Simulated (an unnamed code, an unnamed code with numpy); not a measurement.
```json
{"subject": "AlGaN2 ([0001] superlattice of 1 + 1 bilayers, cell built by hand): band edges, effective masses and transport", "lattice_ang": [[3.1433, 0.0, 0.0], [-1.5717, 2.7222, -0.0], [0.0, -0.0, 5.0928]], "atoms": [["Ga", 0.3333, 0.6667, 0.9993], ["Al", 0.6667, 0.3333, 0.4973], ["N", 0.3333, 0.6667, 0.3844], ["N", 0.6667, 0.3333, 0.869]], "method": "DFT r2SCAN, scalar-relativistic, plane waves, PAW; PAW set soft_1", "program": "unnamed code and the unnamed code with numpy post-processing", "settings_of_one_run": "cutoff 600 eV, 9×9×4 k-mesh, fixed occupations, PAW set soft 1", "cost": "6 runs, 2.3 min in all on 4 threads of AMD EPYC (Zen 3), shared host (the runs of this entry)", "notes": "The structure was built from a prototype and need not be the compound’s stable phase. Semilocal functionals usually give gaps that are too small, and light masses that are too light along with them. Spin–orbit coupling is left out, which can shift and split bands of the heavier elements. The cell was built by hand with ideal stacking and relaxed free-standing, without a substrate.", "results": {"gap": "3.395 eV, direct", "valence_band_maximum": "Γ", "conduction_band_minimum": "Γ", "electron_masses_m": "0.243, 0.243, 0.243", "hole_masses_along_100_from_the_top_branch_down_m": "2.07, 0.258", "hole_masses_along_001_from_the_top_branch_down_m": "3.4, 3.4", "seebeck_coefficient_at_300_k_p_type_1e19_cm_minus3_x_y_z": "431, 431, 436 µV/K"}}
```

[Launcher and loader lines and one remark on files are left out of these logs.]

[Logs are printed without paths, hosts, clocks, repeated set-up lines and the standing remarks that a program may print on its own settings, such as how far it seeks lower states.]

[Hosts, paths, dates, database ids (printed as entryN), source tags and the programs' standing remarks are cut or masked in the printed files.]
